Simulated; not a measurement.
# 1T-HfTe2 monolayer in a perpendicular field, part 2 of 2

Aim: how the 1T-HfTe2 monolayer screens a field along its normal, and what the field does to its bands. A positive field points along +c.

Plane-wave DFT, PBE-D3(BJ), built-in PAW (set soft_1); PAW set soft_1.

So far. Step 2 (Relaxing the slab): The lattice constant a goes from 3.970 to 3.905 Å.

### 3. Atoms held, field 0

A sawtooth potential applies the field, turning back in the middle of the vacuum. With the dipole correction the typed value is the field outside the slab. The induced dipole is small, so the SCF threshold is tight.

The cell differs from the one that the last finished run ended in (c 38.593 → 21.589 Å).

input.yaml reads:

```yaml
crystal:
  lattice:
    - [3.9047986443, 0.0, 0.0]
    - [-1.9523993221, 3.3816548226, 0.0]
    - [0.0, 0.0, 21.5890663556]
  atoms:
    - { symbol: Te, position: [0.6666666667, 0.3333333333, 0.4168776848] }
    - { symbol: Hf, position: [0.0, 0.0, 0.5] }
    - { symbol: Te, position: [0.3333333333, 0.6666666667, 0.5831223152] }
kpoints:
  mp_grid: { grid: [12, 12, 1] }
  band_path:
    path: [[0, 0, 0], [0.5, 0, 0], [0.33333333, 0.33333333, 0], [0, 0, 0]]
    npoints: 16
hamiltonian:
  xc: pbe
  dispersion: d3bj
  pseudopotentials: { kind: paw, paw: { folder: soft_1 } }
scf:
  occupations: { method: fermi_dirac, width: 0.02585 }
  convergence: { dr2_threshold: 1.0e-10 }
efield:
  axis: 3
  dipole_correction: true
  ramp_position: 0.97
  ramp_width: 0.06
  amplitude: 0
output:
  dos: { projected: true, e_range: [-6, 5] }
  write_potential: true
  write_density: true
  volumetric_format: npy
  elf: true
```

The run is started by

```console
$ dft run input.yaml --threads 2 --pin off --max-ram 3072MiB --backend cpu --events-out ev --progress --plain --runs-dir out
```

Numbers of over 12 decimals in the logs are rounded to 6 here.

The program printed:

```text
[...]
Crystal: 3 atoms, lattice volume = 285.077 Å³
Basis set: ecut = 420 eV, 5629 PW (Γ)
Bands: 35, of which v1, the nominal top of the filled ones, is band 29 counted from 1 (28 counted from 0)
Symmetry: 6 space group operations
k-points: 19 of 144 (time reversal used)
[...]
SCF iter   1: F=—  HF=-29685.918940 eV  |F-HF|=—  |Δ(HF+E_count)|=         —  Δρ=1.63e-2  dr2=1.10e0  ethr=1.89e-3  p=0.000 e·Å  D=3.96e-14 V/Å  ΔV_dip=-0.00 eV  dr2_dipole=2.34e-11  V_vac-E_F(+/−)=5.54/5.54 eV  ⟨swp⟩=1.2  Hψ=3991  notcnv=0
efield: sawtooth ramp at fractional position 0.9700 (set: `efield.ramp_position`, or a place that a band, a saddle search or an elastic batch's reference lends), width 0.0600; the density the first Hamiltonian is built on has a dipole p = 0.000 e·Å; the dipole correction subtracts the counter field D = 3.96e-14 V/Å, which shifts the + side's vacuum level by -0.00 eV against the − side's; the planar-averaged density in the ramp window peaks in size at 3.4e-6 e/Å³
[...]
SCF iter   2: F=—  HF=-29685.868891 eV  |F-HF|=—  |Δ(HF+E_count)|=   5.00e-2  Δρ=1.05e-2  dr2=5.84e-1  ethr=1.89e-3  p=0.000 e·Å  D=7.10e-6 V/Å  ΔV_dip=-0.00 eV  dr2_dipole=3.18e-9  V_vac-E_F(+/−)=4.14/4.14 eV  ⟨swp⟩=3.9  Hψ=1829  notcnv=0  defer=12
[...]
SCF iter  11: F=-29685.667263 eV  HF=-29685.667263 eV  |F-HF|=1.24e-10  |Δ(HF+E_count)|=  5.09e-10  Δρ=8.00e-8  dr2=5.68e-11  ethr=1.00e-12  p=0.000 e·Å  D=5.39e-7 V/Å  ΔV_dip=-0.00 eV  dr2_dipole=1.48e-11  V_vac-E_F(+/−)=4.68/4.68 eV  ⟨swp⟩=12.1  Hψ=2422  notcnv=0
SCF 1 converged in 11 iterations: F = -29685.667263 eV  dr2 = 5.68e-11
[...]
NSCF: frozen V_eff on 49 k-points
efield: sawtooth ramp at fractional position 0.9700 (kept from the solve that this one continues, or follows in the run), width 0.0600; the density the first Hamiltonian is built on has a dipole p = 0.000 e·Å; the dipole correction subtracts the counter field D = 5.39e-7 V/Å, which shifts the + side's vacuum level by -0.00 eV against the − side's; the planar-averaged density in the ramp window peaks in size at 3.5e-6 e/Å³
WARN: The output density's exchange-correlation potential varies sharply where the density is thin. Do not read a vacuum level from v_tot or v_xc, or from such a field of the output density. On a cell that repeats whose density bears no net charge and no dipole along the vacuum's axis use v_es (v_loc + v_h of the components); under efield.dipole_correction with no amplitude use v_es + v_field, which holds any externa [...]
SCF converged after 11 iterations
Free energy (F): -29685.667263 eV
[...]
Internal energy: -29685.665143 eV  (E = F + TS)
E sigma→0 (E₀):  -29685.666203 eV
Entropy (-TS):   -0.002120 eV (-0.707 meV/atom)
Fermi energy:    0.242274 eV
Dipole field:    D = -0.000004 V/Å  (p = -0.000006 e·Å, saw-weighted, corrected)
Work function:   Φ+ = 4.6827 eV   Φ− = 4.6826 eV
Levels:          The Fermi level and band energies are counted from a zero that moves with the ramp; work functions are not
[...]
--- Band table (eV; the first three rows and the last of 19) ---
  k-point 0: bands = [... 25 lower, -1.7012, -1.3195, 0.7142, 0.7142, 1.1699, 1.2297, 1.2297, 4.0480, ... 2 higher]
  k-point 1: bands = [... 25 lower, -1.6801, -1.0437, -0.1211, 0.3097, 1.1340, 1.6300, 1.6333, 3.9251, ... 2 higher]
  k-point 2: bands = [... 25 lower, -1.6420, -1.3459, -0.8479, -0.1866, 0.9296, 1.9871, 2.0990, 3.4806, ... 2 higher]
  k-point 18: bands = [... 25 lower, -3.4622, -2.3628, -2.0067, -2.0067, 1.9253, 2.3190, 2.3190, 4.1416, ... 2 higher]
```

Elapsed: 25 s, on 2 threads of Arm Neoverse V1, shared host; peak memory 0.63 GiB.

This step gave:

```
energy at zero smearing   : -29685.6662 eV
work function, upper face : 4.683 eV
dipole along the normal   : -5.99e-6 e·Å
```

Running mean over a fixed 2.7 Å (it still follows the layers) of the planar mean; the ramp of the sawtooth is left out. The electron's electrostatic potential energy less the Fermi level by z:

| z (Å) | electron's electrostatic potential energy less the Fermi level (eV) |
| --- | --- |
| 2.88 | 4.68 |
| 3.31 | 4.68 |
| 3.74 | 4.68 |
| 4.17 | 4.68 |
| 4.61 | 4.68 |
| 5.04 | 4.68 |
| 5.47 | 4.67 |
| 5.90 | 4.63 |
| 6.33 | 4.51 |
| 6.76 | 4.08 |
| 7.20 | 2.87 |
| 7.63 | 1.41 |
| 8.06 | -0.134 |
| 8.49 | -1.74 |
| 8.92 | -3.21 |
| 9.36 | -4.84 |
| 9.79 | -5.87 |
| 10.22 | -6.08 |
| 10.65 | -6.15 |
| 10.94 | -6.15 |
| 11.37 | -6.08 |
| 11.80 | -5.87 |
| 12.23 | -4.84 |
| 12.67 | -3.21 |
| 13.10 | -1.74 |
| 13.53 | -0.134 |
| 13.96 | 1.41 |
| 14.39 | 2.87 |
| 14.82 | 4.08 |
| 15.26 | 4.51 |
| 15.69 | 4.63 |
| 16.12 | 4.67 |
| 16.55 | 4.68 |
| 16.98 | 4.68 |
| 17.42 | 4.68 |
| 17.85 | 4.68 |
| 18.28 | 4.68 |
| 18.71 | 4.68 |

The density of states has structure finer than the step of the table below, so its rows give means over 0.2 eV, whole bins alone (the curve runs from -6 to 1.99 eV). Peaks (eV: height): -3.71: 30.5, -2.91: 9.55, -2.58: 10.2, -1.92: 11.9.

The density of states by energy, zero at the Fermi level; means over each step:

| energy (eV) | density of states (states/eV a cell) |
| --- | --- |
| -5.4 | 0 |
| -5.2 | 0.00319 |
| -5.0 | 0.784 |
| -4.8 | 1.06 |
| -4.6 | 1.66 |
| -4.4 | 2.38 |
| -4.2 | 1.71 |
| -4.0 | 2.21 |
| -3.8 | 4.72 |
| -3.6 | 4.18 |
| -3.4 | 1.47 |
| -3.2 | 1.12 |
| -3.0 | 3.17 |
| -2.8 | 3.84 |
| -2.6 | 3.63 |
| -2.4 | 3.80 |
| -2.2 | 4.78 |
| -2.0 | 5.44 |
| -1.8 | 3.81 |
| -1.6 | 2.71 |
| -1.4 | 2.87 |
| -1.2 | 3.16 |
| -1.0 | 1.62 |
| -0.8 | 0.897 |
| -0.6 | 0.660 |
| -0.4 | 0.455 |
| -0.2 | 0.332 |
| 0.0 | 0.685 |
| 0.2 | 1.14 |
| 0.4 | 1.28 |
| 0.6 | 1.44 |
| 0.8 | 2.52 |
| 1.0 | 1.70 |
| 1.2 | 0.996 |
| 1.4 | 1.42 |
| 1.6 | 2.33 |
| 1.8 | 2.31 |

Projected DOS per atom over height of the atomic layer and energy from the Fermi level. Layers: Te Hf Te from below.

Ten even steps from '_' (0.00 states/eV) to '@' (1.65 states/eV), each cell a mean:
```
::@@::
..**..
__++__
..@@..
..++..
__::__
______
......
**..**
##::##
@@**@@
@@%%@@
##++##
##**##
::::::
@@--@@
------
======
::::::
______
______
______
```
Columns: height of the atomic layer (Å) from 9 to 12.6; rows upwards: energy from the Fermi level (eV) from -5.96 to 1.96.

The electronic bands at the labelled points (eV, zero at the Fermi level):

| point | band 26 | band 27 | band 28 | band 29 | band 30 | band 31 | band 32 | band 33 |
| --- | --- | --- | --- | --- | --- | --- | --- | --- |
| Γ | -1.94 | -1.56 | 0.47 | 0.47 | 0.93 | 0.99 | 0.99 | 3.81 |
| halfway | -2.68 | -1.90 | -1.22 | -0.77 | 0.36 | 2.05 | 2.17 | 3.33 |
| M | -2.68 | -2.16 | -1.90 | -0.97 | -0.07 | 2.60 | 2.72 | 3.46 |
| halfway | -2.69 | -2.47 | -2.27 | -1.97 | 0.89 | 2.48 | 2.50 | 3.53 |
| K | -3.70 | -2.61 | -2.25 | -2.25 | 1.68 | 2.08 | 2.08 | 3.90 |
| halfway | -2.91 | -2.01 | -1.77 | -1.14 | 1.04 | 1.50 | 2.54 | 3.19 |
| Γ | -1.94 | -1.56 | 0.47 | 0.47 | 0.93 | 0.99 | 0.99 | 3.81 |

ELF in the ca plane at fractional y = 0.000, with atoms of Hf within 0.2 Å of it. It is the smooth field of the valence electrons, not physical close to the nuclei.

Ten even steps from '0' (0.00) to '9' (0.85), each cell a mean:
```
00000000000000000011113899831111000000000000
00000000000000000134432577522443100000000000
00000000000000013566763222236776531000000000
00000000000000146777776411367777764200000000
00000000000001257877677533577677875310000000
00000000000001247877777522577777875210000000
00000000000000124677775211257777652100000000
00000000000000001345642344324654310000000000
00000000000000000012212799721221100000000000
00000000000000000001103899940110000000000000
```
Columns run along c (16.0 Å, from fractional 0.09 to 0.83 of the cell), rows up along a (3.9 Å). Atoms in or near the plane, at fractional coordinates: Hf at (0.50, 0.00).

Valence density in the ca plane at fractional y = 0.000, with atoms of Hf within 0.2 Å of it. It is the smooth field of the valence electrons, not physical close to the nuclei.

Ten steps, logarithmic in the rise over the least value, from '0' (0 e/Å³) to '9' (41 e/Å³), each cell a mean:
```
00000000000000000000002689620000000000000000
00000000000000000000001344310000000000000000
00000000000000000000000111100000000000000000
00000000000000000001110000001110000000000000
00000000000000000011110000001111000000000000
00000000000000000001110000001111000000000000
00000000000000000000110000001100000000000000
00000000000000000000001122110000000000000000
00000000000000000000001477410000000000000000
00000000000000000000002699720000000000000000
```
Columns run along c (16.0 Å, from fractional 0.09 to 0.83 of the cell), rows up along a (3.9 Å). Atoms in or near the plane, at fractional coordinates: Hf at (0.50, 0.00).

Electrostatic potential energy in the ca plane at fractional y = 0.000, with atoms of Hf within 0.2 Å of it. With pseudopotentials it is smooth inside the atoms' cores, unlike the true potential.

Values in eV, 6 rows by 16 columns, each cell a mean:
```
  5   5   5   5   5   5   4   0 -21 -24  -2   4   5   5   5   5
  5   5   5   5   5   5   3   0  -7  -9  -1   2   4   5   5   5
  5   5   5   5   5   4   0  -4   1   1  -3  -1   4   5   5   5
  5   5   5   5   5   4   1  -3   0   0  -2   0   4   5   5   5
  5   5   5   5   5   5   3   1 -12 -15  -1   3   5   5   5   5
  5   5   5   5   5   5   4   0 -23 -24  -3   4   5   5   5   5
```
Columns run along c (16.0 Å, from fractional 0.09 to 0.83 of the cell; values clipped at the 3rd and 97th percentile), rows up along a (3.9 Å). Atoms in or near the plane, at fractional coordinates: Hf at (0.50, 0.00).

The work function of the upper face is 4.68 eV.

### 4. Single point, field 0.1 V/Å

input.yaml: that of step 3 with these lines changed.

```diff
@@ -24,7 +24,6 @@
   dipole_correction: true
-  ramp_position: 0.97
-  ramp_width: 0.06
-  amplitude: 0
+  ramp_position: 0.9574
+  ramp_width: 0.0852
+  amplitude: 0.1
 output:
-  dos: { projected: true, e_range: [-6, 5] }
   write_potential: true
@@ -32,2 +31 @@
   volumetric_format: npy
-  elf: true
```

The program printed:

```text
[...]
Crystal: 3 atoms, lattice volume = 285.077 Å³
Basis set: ecut = 420 eV, 5629 PW (Γ)
Bands: 35, of which v1, the nominal top of the filled ones, is band 29 counted from 1 (28 counted from 0)
Symmetry: 6 space group operations
k-points: 19 of 144 (time reversal used)
[...]
k-point 0: bands = [... 25 lower, -1.7018, -1.3201, 0.7136, 0.7136, 1.1692, 1.2292, 1.2292, 3.9864, ... 2 higher]
  k-point 1: bands = [... 25 lower, -1.6807, -1.0443, -0.1216, 0.3092, 1.1334, 1.6295, 1.6325, 3.9170, ... 2 higher]
  k-point 2: bands = [... 25 lower, -1.6426, -1.3464, -0.8485, -0.1871, 0.9290, 1.9861, 2.0985, 3.4781, ... 2 higher]
  k-point 18: bands = [... 25 lower, -3.4563, -2.3633, -2.0193, -1.9952, 1.9248, 2.3171, 2.3198, 4.1341, ... 2 higher]
[key lines of the parts left out:]
SCF converged after 12 iterations
Free energy (F): -29685.669495 eV
Fermi energy:    0.241756 eV
Dipole field:    D = 0.028347 V/Å  (p = 0.044658 e·Å, saw-weighted, corrected)
```

Elapsed: 23 s, on 2 threads; peak memory 0.55 GiB; 46 s of CPU time.

The dipole is 0.0447 e·Å.

### 5. Atoms held, field -0.1 V/Å

input.yaml: that of step 4 with these lines changed.

```diff
@@ -26,3 +26,3 @@
   ramp_width: 0.0852
-  amplitude: 0.1
+  amplitude: -0.1
 output:
```

The program printed:

```text
[...]
Crystal: 3 atoms, lattice volume = 285.077 Å³
Basis set: ecut = 420 eV, 5629 PW (Γ)
Bands: 35, of which v1, the nominal top of the filled ones, is band 29 counted from 1 (28 counted from 0)
Symmetry: 6 space group operations
k-points: 19 of 144 (time reversal used)
[...]
k-point 0: bands = [... 25 lower, -1.7018, -1.3201, 0.7136, 0.7136, 1.1692, 1.2292, 1.2292, 3.9864, ... 2 higher]
  k-point 1: bands = [... 25 lower, -1.6807, -1.0443, -0.1216, 0.3092, 1.1334, 1.6295, 1.6325, 3.9170, ... 2 higher]
  k-point 2: bands = [... 25 lower, -1.6426, -1.3464, -0.8485, -0.1871, 0.9290, 1.9861, 2.0984, 3.4781, ... 2 higher]
  k-point 18: bands = [... 25 lower, -3.4563, -2.3633, -2.0193, -1.9952, 1.9248, 2.3171, 2.3198, 4.1341, ... 2 higher]
[key lines of the parts left out:]
SCF converged after 11 iterations
Free energy (F): -29685.669495 eV
Fermi energy:    0.241756 eV
Dipole field:    D = -0.028350 V/Å  (p = -0.044663 e·Å, saw-weighted, corrected)
```

Elapsed: 22 s, on 2 threads; peak memory 0.55 GiB; 44 s of CPU time.

The dipole is -0.0447 e·Å.

### 6. Response, atoms held

This step: plane-wave DFT, PBE-D3(BJ), built-in PAW (set soft_1); response to a field along the normal, atoms held; PAW set soft_1.

The dipoles give the slope, and the difference of two potentials shows where the field is screened.

This step gave:

```yaml
equivalent_conductor_thickness_p_eps_0ae: 6.120 Å
distance_between_the_outer_atoms: 3.589 Å
```

Table of dipole of the cell by applied field:

| applied field (V/Å) | dipole of the cell (e·Å) |
| --- | --- |
| -0.1000 | -0.0447 |
| 0.0000 | -6.0e-6 |
| 0.1000 | 0.0447 |

Local field over the applied field, running mean. From the potentials at -0.1 and 0.1 V/Å; running mean over 2.5 Å. Local field over applied field against z:

| z (Å) | local field over applied field |
| --- | --- |
| 4.5 | 0.997 |
| 5.0 | 0.993 |
| 5.5 | 0.980 |
| 6.0 | 0.947 |
| 6.5 | 0.873 |
| 7.0 | 0.741 |
| 7.5 | 0.573 |
| 8.0 | 0.396 |
| 8.5 | 0.231 |
| 9.0 | 0.107 |
| 9.5 | 0.0533 |
| 10.0 | 0.0420 |
| 10.5 | 0.0349 |
| 11.0 | 0.0339 |
| 11.5 | 0.0409 |
| 12.0 | 0.0501 |
| 12.5 | 0.0922 |
| 13.0 | 0.205 |
| 13.5 | 0.365 |
| 14.0 | 0.541 |
| 14.5 | 0.713 |
| 15.0 | 0.853 |
| 15.5 | 0.937 |
| 16.0 | 0.976 |
| 16.5 | 0.991 |
| 17.0 | 0.997 |
| 17.5 | 0.999 |

Electrons, planar mean, per unit field. The induced electron density by z:

| z (Å) | induced electron density (e/Å³ per V/Å) |
| --- | --- |
| 4.5 | 1.1e-5 |
| 5.0 | 3.2e-5 |
| 5.5 | 9.4e-5 |
| 6.0 | 2.6e-4 |
| 6.5 | 6.7e-4 |
| 7.0 | 0.00159 |
| 7.5 | 0.00301 |
| 8.0 | 0.00327 |
| 8.5 | 0.00116 |
| 9.0 | 6.4e-4 |
| 9.5 | 4.0e-4 |
| 10.0 | -5.2e-4 |
| 10.5 | -5.7e-4 |
| 11.0 | 3.5e-4 |
| 11.5 | 7.6e-4 |
| 12.0 | -3.7e-4 |
| 12.5 | -5.5e-4 |
| 13.0 | -0.00100 |
| 13.5 | -0.00299 |
| 14.0 | -0.00322 |
| 14.5 | -0.00182 |
| 15.0 | -7.9e-4 |
| 15.5 | -3.1e-4 |
| 16.0 | -1.1e-4 |
| 16.5 | -3.9e-5 |
| 17.0 | -1.3e-5 |
| 17.5 | -4.3e-6 |

By hand: between -0.1 and 0.1 V/Å the dipole changes by 0.08932 e·Å, a slope of 0.4466 e·Å²/V. A perfect conductor of thickness t has p = ε₀AEt, so t = 180.95 × 0.4466 / 13.205 = 6.12 Å (e/ε₀ = 180.95 V·Å, A in Å²).

The induced dipole is that of a conductor 6.12 Å thick.

### 7. Outcome

* gap without field: none
* work function, upper face: 4.68 eV
* equivalent conductor thickness, atoms held: 6.12 Å

What this shows: The induced dipole equals that of a perfect conductor 6.12 Å thick, while the outer atoms lie 3.59 Å apart. There is no gap over 0.03 eV, with or without the field. The main runs have no spin polarisation; a magnetic state could lie lower and would change these results. Spin-orbit coupling is left out, which matters for the bands of elements this heavy.

[Logs are printed without paths, hosts, clocks, repeated set-up lines and the standing remarks that a program may print on its own settings, such as how far it seeks lower states.]

[Hosts, paths, dates, database ids (printed as entryN), source tags and the programs' standing remarks are cut or masked in the printed files.]

[Maps of the electrostatic potential energy from the program leave out the sawtooth potential of an applied field or a dipole correction, so their vacuum need not be flat; planar profiles and work functions include it.]

[The density of states shown here was stored with 400 of the rows of the run's finer table, so its peaks can read low, often by over a quarter, or be missed, and its means over a window can be off by a tenth or more.]
